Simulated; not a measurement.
Computed results, one entry a study.

### Surface bands of Pt(110), 9 layers, H below

The cell holds 10 atoms: 9 Pt and 1 H. Cell: a = 3.920 Å, b = 2.772 Å, c = 29.987 Å, α = 90.0°, β = 90.0°, γ = 90.0°. Vacuum lies along c.

```yaml
method: plane-wave DFT, PBE, built-in PAW (and 2 further levels or steps)
program: unnamed code
settings_of_one_run: cutoff 420 eV, 10×14×1 k-mesh, Fermi-Dirac occupations, smearing width 0.05 eV, surface Pt(110), 9 layers, H below
cost: 5 runs, 39 min in all on 4 threads of Arm Neoverse V2, shared host (the runs of this entry)
notes: The program’s warnings: xc potential rough in thin density. The in-plane lattice is held at a typed value, so part of the relaxation answers the strain against the functional’s own lattice constant. Image-potential states are missing at this level, since the potential falls off too fast in the vacuum.
work_function_upper_face: 5.30 eV
work_function_lower_face: 5.11 eV
largest_split_over_2k_that_stays_linear_in_k: 0.370 eV Å
surface_weighted_level_nearest_the_fermi_level_at_s: 0.0985 eV
surface_weighted_level_nearest_the_fermi_level_at_the_zone_centre: -0.425 eV
surface_weighted_level_nearest_the_fermi_level_at_x: 0.0195 eV
```

8 levels at the symmetry points, from 3 eV under the Fermi level to 2.0 eV over it, pass the bound for weight on the outer layers; the nearest lies at +0.02 eV at X. Levels are listed where the outer two layers of both faces together hold 0.3 more of the projected weight than an even spread would give them (0.9 at most); these levels are without spin-orbit coupling; free-electron-like surface states are only partly caught by such projections, and levels that are merely confined by the slab can pass too.

[Logs are printed without paths, hosts, clocks, repeated set-up lines and the standing remarks that a program may print on its own settings, such as how far it seeks lower states.]

[Hosts, paths, dates, database ids (printed as entryN), source tags and the programs' standing remarks are cut or masked in the printed files.]

[Maps of the electrostatic potential energy from the program leave out the sawtooth potential of an applied field or a dipole correction, so their vacuum need not be flat; planar profiles and work functions include it.]
